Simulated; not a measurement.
# Cooling Bi6.2O65.6Te28.1 (96 atoms) from the melt by DFT dynamics, part 3 of 5

Wanted: the structure of Bi6.2O65.6Te28.1 (96 atoms) in the melt and after a fast quench.

Kohn-Sham DFT, PBE+D3(BJ), PAW (set soft_2), plane waves.

The cell: 6 Bi, 63 O and 27 Te. Only the Γ point is sampled, in a cell whose shortest periodic width is 12 Å. No spin–orbit coupling is included.

So far, density (g/cm³): step 5 (local order late in the run) 5.85.

### Step 7. Held at 300 K

A hold at room temperature samples the structure of the quenched cell.

Input file input.yaml:

```yaml
crystal:
  lattice:
    - [11.7445, 0.0, 0.0]
    - [0.0, 11.7445, 0.0]
    - [0.0, 0.0, 11.7445]
  atoms:
    - { symbol: Bi, position: [0.60808, 0.78525, 0.86424] }
    - { symbol: Bi, position: [0.06023, 0.63007, 0.41093] }
    - { symbol: Bi, position: [0.41793, 0.30224, 0.08573] }
    - { symbol: Bi, position: [0.25733, 0.6732, 0.07036] }
    [... 86 atom lines left out ...]
    - { symbol: Te, position: [0.66816, 0.46201, 0.29147] }
    - { symbol: Te, position: [0.07429, 0.42131, 0.60969] }
    - { symbol: Te, position: [0.52777, 0.77232, 0.57776] }
    - { symbol: Te, position: [0.75644, 0.26679, 0.5599] }
    - { symbol: Te, position: [0.95423, 0.65995, 0.79383] }
    - { symbol: Te, position: [0.48239, 0.14148, 0.85588] }
kpoints:
  mp_grid: { grid: [1, 1, 1] }
hamiltonian:
  xc: pbe
  dispersion: d3bj
scf:
  occupations: { method: fermi_dirac, width: 0.05 }
output:
  forces: true
md:
  timestep: 2
  n_steps: 910
  ensemble: nvt_nose_hoover
  temperature: 300
  initial_velocities: maxwell_boltzmann
  seed: 3021
```

Command:

```sh
$ dft run input.yaml --threads 32 --pin off --max-ram 92160MiB --backend cuda --events-out ev --progress --plain --runs-dir out --max-vram 78GiB
```

Numbers of over 12 decimals in the logs are rounded to 6 here.

The program printed:

```text
[...]
Crystal: 96 atoms, lattice volume = 1619.957 Å³
Basis set: ecut = 420 eV, 31559 PW (Γ), exchange–correlation on 160×160×160 points (8 copies of the dense FFT grid, shifted against one another)
Bands: 546, of which v1, the nominal top of the filled ones, is band 450 counted from 1 (449 counted from 0)
Symmetry: 1 space group operations
k-points: 1
[...]
SCF iter   1: F=—  HF=-298533.687306 eV  |F-HF|=—  |Δ(HF+E_count)|=         —  Δρ=4.95e-3  dr2=5.63e-1  ethr=1.77e-3  ⟨swp⟩=6.0  Hψ=2198  notcnv=0  defer=2
[...]
SCF iter   2: F=—  HF=-298533.616738 eV  |F-HF|=—  |Δ(HF+E_count)|=   7.06e-2  Δρ=2.90e-3  dr2=1.22e-1  ethr=6.26e-5  ⟨swp⟩=2.0  Hψ=868  notcnv=0  defer=80
[...]
SCF iter  12: F=-298533.608123 eV  HF=-298533.608123 eV  |F-HF|=1.00e-8  |Δ(HF+E_count)|=   7.19e-8  Δρ=1.54e-6  dr2=4.39e-8  ethr=1.07e-11  ⟨swp⟩=4.0  Hψ=1502  notcnv=0
SCF 1 converged in 12 iterations: F = -298533.608123 eV  dr2 = 4.39e-8
[...]
md step     0: t =     0.00 fs  T =   300.0 K  F+E_penalty+E_count = -298533.60812329 eV  E_kin = 3.683910 eV  conserved = -298529.92421332 eV  (12 SCF iters)
[... from here on, the SCF cycles and remarks between the steps are left out ...]
md step    80: t =   160.00 fs  T =   307.6 K  F+E_penalty+E_count = -298534.69416918 eV  E_kin = 3.777268 eV  conserved = -298529.93039335 eV  (10 SCF iters)
md step   170: t =   340.00 fs  T =   317.6 K  F+E_penalty+E_count = -298535.49113062 eV  E_kin = 3.899627 eV  conserved = -298529.93079705 eV  (10 SCF iters)
md step   260: t =   520.00 fs  T =   279.2 K  F+E_penalty+E_count = -298535.36920557 eV  E_kin = 3.428000 eV  conserved = -298529.93158979 eV  (10 SCF iters)
md step   350: t =   700.00 fs  T =   353.6 K  F+E_penalty+E_count = -298535.32045053 eV  E_kin = 4.341658 eV  conserved = -298529.93084731 eV  (10 SCF iters)
md step   440: t =   880.00 fs  T =   306.3 K  F+E_penalty+E_count = -298535.05105965 eV  E_kin = 3.761420 eV  conserved = -298529.92838909 eV  (10 SCF iters)
md step   530: t =  1060.00 fs  T =   294.7 K  F+E_penalty+E_count = -298535.59367955 eV  E_kin = 3.619052 eV  conserved = -298529.92973956 eV  (9 SCF iters)
md step   620: t =  1240.00 fs  T =   292.4 K  F+E_penalty+E_count = -298536.17390083 eV  E_kin = 3.590692 eV  conserved = -298529.93314286 eV  (10 SCF iters)
md step   710: t =  1420.00 fs  T =   303.1 K  F+E_penalty+E_count = -298535.25342153 eV  E_kin = 3.722031 eV  conserved = -298529.92968141 eV  (10 SCF iters)
md step   800: t =  1600.00 fs  T =   314.8 K  F+E_penalty+E_count = -298534.88997554 eV  E_kin = 3.865658 eV  conserved = -298529.92863826 eV  (10 SCF iters)
md step   890: t =  1780.00 fs  T =   282.4 K  F+E_penalty+E_count = -298535.61050027 eV  E_kin = 3.467413 eV  conserved = -298529.92963670 eV  (10 SCF iters)
md step   900: t =  1800.00 fs  T =   310.6 K  F+E_penalty+E_count = -298536.03566249 eV  E_kin = 3.813870 eV  conserved = -298529.93020422 eV  (10 SCF iters)
md step   909: t =  1818.00 fs  T =   297.8 K  F+E_penalty+E_count = -298535.94598929 eV  E_kin = 3.657056 eV  conserved = -298529.93150002 eV  (4 SCF iters)
md step   910: t =  1820.00 fs  T =   285.8 K  F+E_penalty+E_count = -298535.80320468 eV  E_kin = 3.509310 eV  conserved = -298529.92980294 eV  (10 SCF iters)
SCF converged after 10 iterations
Free energy (F): -298535.803205 eV
[...]
Internal energy: -298535.803202 eV  (E = F + TS)
E sigma→0 (E₀):  -298535.803203 eV
Entropy (-TS):   -0.000003 eV (-0.000 meV/atom)
Fermi energy:    8.479601 eV
[...]
--- Forces (eV/Å), atoms counted from 1 ---
[... 96 lines of forces left out ...]
  max |Σ_I F_I| component: 2.93e-5 eV/Å
--- MD trajectory: 910 steps, t = 0.0 → 1820.0 fs ---
[...]
conserved energy: peak-to-peak 1.159e-2 eV (1.207e-4 eV/atom) over 1820.0 fs
```

Wall time 8.6 min (1 × NVIDIA GB200 with 32 threads of Arm Neoverse V2, shared host); peak memory 1.6 GiB; 26 min of CPU time.

That memory is the host's.

Rows from the run:

| time (fs) | T (K) | potential (meV/atom) | conserved (meV/atom) |
| --- | --- | --- | --- |
| 0.0 | 300 | 0.0 | 0.00 |
| 120.0 | 327 | -9.3 | -0.01 |
| 240.0 | 308 | -15.4 | -0.04 |
| 360.0 | 300 | -17.8 | -0.06 |
| 480.0 | 281 | -18.1 | -0.06 |
| 600.0 | 304 | -18.9 | -0.06 |
| 720.0 | 292 | -9.4 | -0.03 |
| 840.0 | 300 | -12.2 | -0.03 |
| 980.0 | 295 | -18.4 | -0.05 |
| 1100.0 | 262 | -17.9 | -0.06 |
| 1220.0 | 242 | -20.8 | -0.07 |
| 1340.0 | 284 | -19.3 | -0.06 |
| 1460.0 | 306 | -16.2 | -0.07 |
| 1580.0 | 285 | -10.0 | -0.01 |
| 1700.0 | 320 | -17.0 | -0.05 |
| 1820.0 | 286 | -22.9 | -0.06 |

Mean square displacement from the first frame to the last: Bi 0.17 Å², O 0.68 Å², Te 0.34 Å².

The mean square displacement by time lag:

| time lag (fs) | Bi (Å²) | O (Å²) | Te (Å²) |
| --- | --- | --- | --- |
| 2 | 2.0e-5 | 1.8e-4 | 2.5e-5 |
| 38 | 0.00687 | 0.0363 | 0.00775 |
| 76 | 0.0248 | 0.0712 | 0.0241 |
| 114 | 0.0488 | 0.0918 | 0.0417 |
| 190 | 0.0982 | 0.129 | 0.0730 |
| 228 | 0.119 | 0.148 | 0.0861 |
| 266 | 0.137 | 0.162 | 0.0970 |
| 304 | 0.151 | 0.176 | 0.106 |
| 342 | 0.159 | 0.189 | 0.114 |
| 380 | 0.164 | 0.200 | 0.121 |
| 418 | 0.166 | 0.212 | 0.128 |
| 492 | 0.162 | 0.235 | 0.138 |
| 530 | 0.160 | 0.246 | 0.142 |
| 568 | 0.157 | 0.253 | 0.145 |
| 606 | 0.154 | 0.258 | 0.148 |
| 644 | 0.150 | 0.262 | 0.149 |
| 682 | 0.147 | 0.268 | 0.149 |
| 720 | 0.144 | 0.272 | 0.150 |
| 796 | 0.136 | 0.284 | 0.152 |
| 834 | 0.132 | 0.292 | 0.155 |
| 872 | 0.128 | 0.297 | 0.158 |
| 910 | 0.124 | 0.299 | 0.161 |

The vibrational density of states has structure finer than the step of the table below, so its rows give means over 50 cm⁻¹, whole bins alone (the curve runs from 0 to 1498 cm⁻¹). Peaks (cm⁻¹: height): Bi 57.2: 1.29; O 217.3: 1.55, 366.1: 1.53, 514.8: 0.583, 697.8: 0.898; Te 80.1: 1.67.

From 729 steps of 2.0 fs, resolution about 23 cm-1. Table of vibrational density of states by wavenumber; means over each step; values in 1e-3 per cm⁻¹:

| wavenumber (cm⁻¹) | Bi | O | Te |
| --- | --- | --- | --- |
| 50 | 1.02 | 0.568 | 1.44 |
| 100 | 0.335 | 0.713 | 1.37 |
| 150 | 0.145 | 1.00 | 0.869 |
| 200 | 0.0437 | 1.42 | 0.719 |
| 250 | 0.0253 | 1.32 | 0.355 |
| 300 | 0.00757 | 1.02 | 0.151 |
| 350 | 0.00622 | 1.27 | 0.134 |
| 400 | 0.00744 | 1.15 | 0.0973 |
| 450 | 0.00248 | 0.629 | 0.0616 |
| 500 | 9.6e-4 | 0.509 | 0.0430 |
| 550 | 9.0e-4 | 0.444 | 0.0413 |
| 600 | 9.3e-4 | 0.630 | 0.0541 |
| 650 | 6.5e-4 | 0.613 | 0.0521 |
| 700 | 5.8e-4 | 0.751 | 0.0576 |
| 750 | 1.4e-4 | 0.243 | 0.0192 |
| 800 | 3.9e-5 | 0.0530 | 0.00331 |
| 850 | 2.4e-5 | 0.0139 | 9.4e-4 |
| 900 | 2.1e-5 | 0.00654 | 5.2e-4 |
| 950 | 1.1e-5 | 0.00359 | 3.3e-4 |
| 1000 | 1.1e-5 | 0.00296 | 2.5e-4 |
| 1050 | 4.9e-6 | 0.00191 | 1.7e-4 |
| 1100 | 2.3e-6 | 0.00132 | 1.3e-4 |
| 1150 | 1.9e-6 | 0.00148 | 1.6e-4 |
| 1200 | 0 | 0.00109 | 1.3e-4 |
| 1250 | 0 | 0.00101 | 1.2e-4 |
| 1300 | 0 | 8.8e-4 | 1.1e-4 |
| 1350 | 0 | 7.2e-4 | 9.7e-5 |
| 1400 | 0 | 4.7e-4 | 5.7e-5 |
| 1450 | 0 | 2.1e-4 | 2.4e-5 |

Over the second half of 1820 fs the temperature averages 293 K with swings of 28 K r.m.s. The conserved energy stays within 0.12 meV/atom, peak to peak. From first frame to last O has the largest mean square displacement, 0.68 Å² at the end; the farthest move is 2.30 Å. The vibrational density of states (Bi) has its highest peak at 57.2 cm⁻¹. The run spans 1.82 ps, short against slow rearrangements.

### Step 8. Structure statistics late in the run

The g(r) is a mean over the second half; what follows it is taken at the last frame.

Density 5.85 g/cm³, 16.87 Å³ an atom.

Mean of 13 frames. g(r), total and by pair (bins of 0.2 Å):

| r (Å) | total | O-O | O-Te | O-Bi | Te-Te | Te-Bi | Bi-Bi |
| --- | --- | --- | --- | --- | --- | --- | --- |
| 1.40 | 0.04 | 0.09 | 0.00 | 0.00 | 0.00 | 0.00 | 0.00 |
| 1.60 | 0.02 | 0.05 | 0.00 | 0.00 | 0.00 | 0.00 | 0.00 |
| 1.80 | 0.81 | 0.00 | 2.19 | 0.00 | 0.00 | 0.00 | 0.00 |
| 2.00 | 1.92 | 0.00 | 5.13 | 0.24 | 0.00 | 0.00 | 0.00 |
| 2.20 | 0.79 | 0.00 | 1.42 | 3.29 | 0.00 | 0.00 | 0.00 |
| 2.40 | 0.62 | 0.07 | 0.71 | 4.05 | 0.00 | 0.00 | 0.00 |
| 2.60 | 0.89 | 1.20 | 0.57 | 1.94 | 0.00 | 0.00 | 0.00 |
| 2.80 | 1.38 | 2.57 | 0.58 | 0.67 | 0.00 | 0.00 | 0.00 |
| 3.00 | 1.18 | 2.08 | 0.65 | 0.54 | 0.04 | 0.00 | 0.00 |
| 3.20 | 0.88 | 1.25 | 0.58 | 0.57 | 0.85 | 0.18 | 0.00 |
| 3.40 | 0.85 | 0.99 | 0.57 | 0.65 | 1.48 | 1.42 | 0.00 |
| 3.60 | 0.92 | 0.86 | 0.74 | 0.53 | 1.75 | 2.81 | 0.00 |
| 3.80 | 0.95 | 0.70 | 0.85 | 0.67 | 2.29 | 2.78 | 0.19 |
| 4.00 | 0.90 | 0.56 | 0.98 | 0.89 | 1.82 | 2.15 | 0.84 |
| 4.20 | 0.98 | 0.81 | 1.04 | 0.96 | 1.34 | 1.41 | 3.92 |
| 4.40 | 0.99 | 0.91 | 1.05 | 1.04 | 1.07 | 1.01 | 2.26 |
| 4.60 | 1.14 | 1.01 | 1.33 | 1.28 | 0.90 | 0.57 | 2.88 |
| 4.80 | 1.14 | 1.06 | 1.27 | 1.29 | 0.93 | 0.50 | 2.04 |
| 5.00 | 1.07 | 1.10 | 1.11 | 1.05 | 0.85 | 0.87 | 0.33 |
| 5.20 | 1.00 | 1.13 | 0.99 | 0.71 | 0.82 | 0.76 | 0.10 |
| 5.40 | 1.06 | 1.21 | 1.06 | 0.92 | 0.68 | 0.62 | 0.10 |
| 5.60 | 0.98 | 1.04 | 0.97 | 1.07 | 0.84 | 0.67 | 0.00 |
| 5.80 | 0.96 | 0.98 | 0.99 | 1.08 | 0.75 | 0.70 | 1.31 |

Bonds by pair of elements; cutoffs follow the first minimum of g(r), held within bounds set by covalent radii, and pairs that aren't listed don't count as bonded (cutoffs were set anew for this text, so counts can differ from the run's own analysis):

| pair A-B | cutoff (Å) | bonds | mean length (Å) | spread (Å) | shortest (Å) | B about A | A about B |
| --- | --- | --- | --- | --- | --- | --- | --- |
| O-O | 1.49 | 1 | 1.42 | 0 | 1.42 | 0.032 | 0.032 |
| O-Te | 2.49 | 101 | 2.03 | 0.167 | 1.84 | 1.60 | 3.74 |
| O-Bi | 2.85 | 33 | 2.41 | 0.192 | 2.14 | 0.524 | 5.5 |

The cutoff for O-Bi falls short of the minimum of g(r), so counts run low and odd coordinations can be artefacts.

How many atoms have how many bonded neighbours:

| element | mean | 1 | 2 | 3 | 4 | 5 | 6 |
| --- | --- | --- | --- | --- | --- | --- | --- |
| Bi | 5.5 | 0 | 0 | 0 | 0 | 3 | 3 |
| O | 2.16 | 5 | 43 | 15 | 0 | 0 | 0 |
| Te | 3.74 | 0 | 1 | 7 | 17 | 2 | 0 |

Rings of the network by King's shortest-path rule, up to 12 atoms, one path for each pair of neighbours; H, halogens, alkali and alkaline-earth atoms are left out, and the last column divides by all other atoms, bonded or not:

| ring size (atoms) | rings | per network atom |
| --- | --- | --- |
| 4 | 12 | 0.125 |
| 6 | 13 | 0.135 |
| 8 | 15 | 0.156 |
| 10 | 20 | 0.208 |
| 12 | 17 | 0.177 |

For some of the pairs, g(r) has its first main peak near 2.8 Å (O-O), 2.0 Å (O-Te), 2.4 Å (O-Bi), 3.8 Å (Te-Te) and 3.6 Å (Te-Bi). 1 O–O bond of about 1.42 Å is present, a peroxide length; random starts, short melts and fast quenches favour such defects. Rings of 10 atoms are the most common (26 % of those counted); sizes run from 4 to 12, where the search stops.

### Step 9. Cell and atoms relaxed

The cell is relaxed with the atoms, since the starting lattice needn't suit this functional.

Input file input.yaml:

```yaml
crystal:
  lattice:
    - [11.7445, 0.0, 0.0]
    - [0.0, 11.7445, 0.0]
    - [0.0, 0.0, 11.7445]
  atoms:
    - { symbol: Bi, position: [0.61789, 0.76538, 0.86028] }
    - { symbol: Bi, position: [0.06166, 0.65062, 0.3718] }
    - { symbol: Bi, position: [0.42491, 0.32924, 0.08513] }
    - { symbol: Bi, position: [0.23505, 0.64451, 0.06769] }
    [... 86 atom lines left out ...]
    - { symbol: Te, position: [0.6574, 0.45221, 0.2992] }
    - { symbol: Te, position: [0.08115, 0.41759, 0.58283] }
    - { symbol: Te, position: [0.51926, 0.74932, 0.58001] }
    - { symbol: Te, position: [0.74287, 0.2549, 0.54481] }
    - { symbol: Te, position: [0.92921, 0.64935, 0.81036] }
    - { symbol: Te, position: [0.48919, 0.16451, 0.88815] }
kpoints:
  mp_grid: { grid: [1, 1, 1] }
hamiltonian:
  xc: pbe
  dispersion: d3bj
scf:
  occupations: { method: fermi_dirac, width: 0.05 }
output:
  forces: true
relax:
  f_tol: 0.05
  max_steps: 150
  cell: {}
```

The program printed:

```text
[...]
Crystal: 96 atoms, lattice volume = 1619.957 Å³
Basis set: ecut = 420 eV, 31559 PW (Γ), exchange–correlation on 160×160×160 points (8 copies of the dense FFT grid, shifted against one another)
Bands: 546, of which v1, the nominal top of the filled ones, is band 450 counted from 1 (449 counted from 0)
Symmetry: 1 space group operations
[...]
k-points: 1
[...]
SCF iter   1: F=—  HF=-298535.929815 eV  |F-HF|=—  |Δ(HF+E_count)|=         —  Δρ=5.00e-3  dr2=7.41e-1  ethr=1.77e-3  ⟨swp⟩=6.0  Hψ=2198  notcnv=0
[...]
SCF iter   2: F=—  HF=-298535.825057 eV  |F-HF|=—  |Δ(HF+E_count)|=   1.05e-1  Δρ=3.07e-3  dr2=1.60e-1  ethr=8.23e-5  ⟨swp⟩=2.0  Hψ=963  notcnv=0  defer=81
[...]
SCF iter  11: F=-298535.802328 eV  HF=-298535.802328 eV  |F-HF|=7.65e-8  |Δ(HF+E_count)|=   3.42e-7  Δρ=2.12e-6  dr2=8.11e-8  ethr=1.11e-11  ⟨swp⟩=3.0  Hψ=2063  notcnv=0
SCF 1 converged in 11 iterations: F = -298535.802328 eV  dr2 = 8.11e-8
[...]
relax step   1: F+E_penalty+E_count = -298535.80232845 eV  Δ(F+E_penalty+E_count) = +0.000e0 eV  max|allowed force component| = 1.909e0 eV/Å  Δτ_max = 0.0000 Å  P = +0.458 GPa  Ω = 1619.957 Å³  (11 SCF iters, dr2 threshold 1.00e-7 eV, accepted)
[... from here on, the SCF cycles and remarks between the steps are left out ...]
relax step   2: F+E_penalty+E_count = -298538.27146957 eV  Δ(F+E_penalty+E_count) = -2.469e0 eV  max|allowed force component| = 9.248e-1 eV/Å  Δτ_max = 0.1916 Å  P = -0.481 GPa  Ω = 1618.377 Å³  energy of the carried Pulay correction = +4.961e-3 eV  (9 SCF iters, dr2 threshold 9.60e-6 eV, accepted)
relax step   5: F+E_penalty+E_count = -298539.33671764 eV  Δ(F+E_penalty+E_count) = -9.042e-2 eV  max|allowed force component| = 2.899e-1 eV/Å  Δτ_max = 0.0765 Å  P = +0.014 GPa  Ω = 1611.408 Å³  energy of the carried Pulay correction = +2.688e-2 eV  (8 SCF iters, dr2 threshold 6.80e-6 eV, accepted)
relax step   8: F+E_penalty+E_count = -298539.46928937 eV  Δ(F+E_penalty+E_count) = -2.757e-2 eV  max|allowed force component| = 1.779e-1 eV/Å  Δτ_max = 0.0853 Å  P = -0.039 GPa  Ω = 1607.763 Å³  energy of the carried Pulay correction = +3.839e-2 eV  (8 SCF iters, dr2 threshold 1.95e-6 eV, accepted)
relax step  11: F+E_penalty+E_count = -298539.50084346 eV  Δ(F+E_penalty+E_count) = -7.064e-3 eV  max|allowed force component| = 5.968e-2 eV/Å  Δτ_max = 0.0447 Å  P = +0.001 GPa  Ω = 1607.427 Å³  energy of the carried Pulay correction = +3.945e-2 eV  (8 SCF iters, dr2 threshold 3.43e-7 eV, accepted)
relax step  14: F+E_penalty+E_count = -298539.51372962 eV  Δ(F+E_penalty+E_count) = -8.754e-3 eV  max|allowed force component| = 4.803e-2 eV/Å  Δτ_max = 0.0449 Å  P = -0.003 GPa  Ω = 1605.722 Å³  energy of the carried Pulay correction = +3.658e-3 eV  (9 SCF iters, dr2 threshold 5.01e-8 eV, accepted)
relax step  15: F+E_penalty+E_count = -298539.51855581 eV  Δ(F+E_penalty+E_count) = -4.826e-3 eV  max|allowed force component| = 7.929e-2 eV/Å  Δτ_max = 0.0233 Å  P = +0.012 GPa  Ω = 1604.727 Å³  energy of the carried Pulay correction = +6.463e-3 eV  (11 SCF iters, accepted)
relax step  16: F+E_penalty+E_count = -298539.52033852 eV  Δ(F+E_penalty+E_count) = -1.783e-3 eV  max|allowed force component| = 3.844e-2 eV/Å  Δτ_max = 0.0143 Å  P = +0.005 GPa  Ω = 1604.800 Å³  energy of the carried Pulay correction = +6.176e-3 eV  (7 SCF iters, dr2 threshold 3.93e-7 eV, accepted)
relax step  17: F+E_penalty+E_count = -298539.51284259 eV  Δ(F+E_penalty+E_count) = +7.496e-3 eV  max|allowed force component| = 3.836e-2 eV/Å  Δτ_max = 0.0000 Å  P = +0.001 GPa  Ω = 1604.800 Å³  stress off target by 1.96e-2 GPa  SCF on the basis re-selected at this cell (its energy is not comparable with the rows above)  (7 SCF iters)
basis re-selected at this cell: Δ(F+E_penalty+E_count) = +7.496e-3 eV, ΔP = -0.004 GPa vs the last step (what re-selecting the basis moved, of the pressure what is left beyond the Pulay correction that the steps carried, after the strain that the cell walked since its last selection, [...]
SCF converged after 7 iterations
Free energy (F): -298539.512843 eV
[...]
Internal energy: -298539.512840 eV  (E = F + TS)
E sigma→0 (E₀):  -298539.512841 eV
Entropy (-TS):   -0.000003 eV (-0.000 meV/atom)
Fermi energy:    8.650496 eV
[...]
--- Forces (eV/Å), atoms counted from 1 ---
[... 96 lines of forces left out ...]
  max |Σ_I F_I| component: 8.96e-6 eV/Å
--- Stress (GPa, compression-positive) ---
       -0.019542      -0.000790      -0.001275
       -0.000790       0.011483       0.001219
       -0.001275       0.001219       0.010024
  P = ⅓ Tr σ = 0.0007 GPa (0.007 kbar)
--- Band table (eV) ---
[... left out ...]
--- Relaxed structure (15 steps of the walk, 15 accepted, 2 SCFs on fresh bases) ---
  F+E_penalty+E_count = -298539.51284259 eV   max|allowed force component| = 3.836e-2 eV/Å   (the final SCF, on the basis selected at the relaxed cell)
  cell:  # Å, volume = 1604.8004 Å³
    - [11.652040, -0.164648, 0.073901]
    - [-0.164648, 11.879463, 0.093776]
    - [0.073901, 0.093776, 11.597202]
  atoms:
[... 96 atom lines left out ...]
```

Run time: 33 s. Hardware: 1 × NVIDIA GB200 with 32 threads; peak memory 1.2 GiB; 92 s of CPU time.

That memory is the host's.

The program notes that the band table was not solved further than the SCF left it.

Step by step:

| step | energy less that of the first step (eV) | largest force component (eV/Å) | pressure (GPa) | volume (Å³) |
| --- | --- | --- | --- | --- |
| 1 | 0.0000 | 1.9090 | 0.46 | 1619.96 |
| 2 | -2.4691 | 0.9248 | -0.48 | 1618.38 |
| 3 | -3.1544 | 0.8221 | 0.27 | 1616.89 |
| 4 | -3.4440 | 0.3299 | 0.08 | 1613.15 |
| 5 | -3.5344 | 0.2899 | 0.01 | 1611.41 |
| 6 | -3.6046 | 0.1770 | 0.02 | 1608.73 |
| 7 | -3.6394 | 0.1765 | -0.06 | 1609.56 |
| 8 | -3.6670 | 0.1779 | -0.04 | 1607.76 |
| 9 | -3.6815 | 0.1263 | -0.02 | 1607.98 |
| 10 | -3.6915 | 0.0741 | -0.01 | 1607.80 |
| 11 | -3.6985 | 0.0597 | 0.00 | 1607.43 |
| 12 | -3.7035 | 0.0420 | 0.00 | 1607.03 |
| 13 | -3.7026 | 0.0418 | -0.02 | 1607.03 |
| 14 | -3.7114 | 0.0480 | 0.00 | 1605.72 |
| 15 | -3.7162 | 0.0793 | 0.01 | 1604.73 |
| 16 | -3.7180 | 0.0384 | 0.00 | 1604.80 |
| 17* | -3.7105 | 0.0384 | 0.00 | 1604.80 |

Relaxation steps marked * repeat the geometry before them on a plane-wave basis chosen anew for their cell, so energy and pressure can jump there. The log counts 2 steps on a newly chosen plane-wave basis, not all of them marked here; energy and pressure can jump at such steps.

| cell as run | before | after | change |
| --- | --- | --- | --- |
| a (Å) | 11.745 | 11.653 | -0.8 % |
| b (Å) | 11.745 | 11.881 | +1.2 % |
| c (Å) | 11.745 | 11.598 | -1.2 % |
| α (°) | 90.00 | 89.09 | -1.0 % |
| β (°) | 90.00 | 89.28 | -0.8 % |
| γ (°) | 90.00 | 91.60 | +1.8 % |
| volume (Å³/atom) | 16.87 | 16.72 | -0.9 % |

The atoms that moved most (Å, as changes of fractional coordinates times the final cell):

| atom | dx | dy | dz | length |
| --- | --- | --- | --- | --- |
| O51 | 0.154 | 0.654 | -0.304 | 0.737 |
| O13 | 0.044 | 0.190 | 0.538 | 0.572 |
| O67 | -0.374 | 0.095 | 0.133 | 0.408 |
| O9 | -0.234 | 0.181 | -0.190 | 0.351 |
| O63 | 0.273 | 0.151 | -0.157 | 0.349 |
| O16 | -0.286 | -0.131 | 0.071 | 0.322 |
| Te90 | 0.315 | -0.046 | 0.010 | 0.319 |
| O32 | 0.036 | -0.125 | 0.291 | 0.319 |

The relaxation changed the energy by -38.7 meV/atom, and atoms moved by 0.22 Å r.m.s., 0.74 Å at most.

[end of part 3 of 5]

[Logs are printed without paths, hosts, clocks, repeated set-up lines and the standing remarks that a program may print on its own settings, such as how far it seeks lower states.]

[Hosts, paths, dates, database ids (printed as entryN), source tags and the programs' standing remarks are cut or masked in the printed files.]
